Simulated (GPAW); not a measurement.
# Calculated records

```xyz
2
Lattice="4.353 0.000 0.000 -2.177 3.770 0.000 0.000 0.000 12.600" Properties=species:S:1:pos:R:3 subject="Bi (buckled honeycomb monolayer): one start, several treatments of the self-energy" method="DFT, PBE, plane waves, PAW (and 3 further levels or steps)" program="GPAW 26.7.0" settings_of_one_run="cutoff 450 eV, GPAW PAW setups 1.2.1 data release, 6×6×1 k-mesh, nbands 346" cost="4 runs, 9.4 min in all on 4 MPI ranks of Arm Neoverse V1, shared host (the runs of this entry)" notes="The structure was relaxed with PBE. Limits: no spin-orbit coupling. Bands and cutoff are finite, so the gap is not at the basis limit. The miss can reach some tenths of an eV and take either sign; the mesh is an error of its own." one_shot_hse06="0.990 eV" g0w0_extrapolated_in_the_cutoff="1.277 eV" one_shot_pbe0="1.536 eV" known_limits="not at the basis limit; no spin-orbit coupling"
Bi    0.000    2.513    5.441
Bi    2.177    1.257    7.159
```

[Paths, hosts, dates, memory and timing lines, banners, echoed tables and standing remarks are left out of the program output.]

[Logs are printed without paths, hosts, clocks, repeated set-up lines and the standing remarks that a program may print on its own settings, such as how far it seeks lower states.]

[Runs of the session that timed out or met a known fault of the program may be left out.]

[Hosts, paths, dates, database ids (printed as entryN), source tags and the programs' standing remarks are cut or masked in the printed files.]
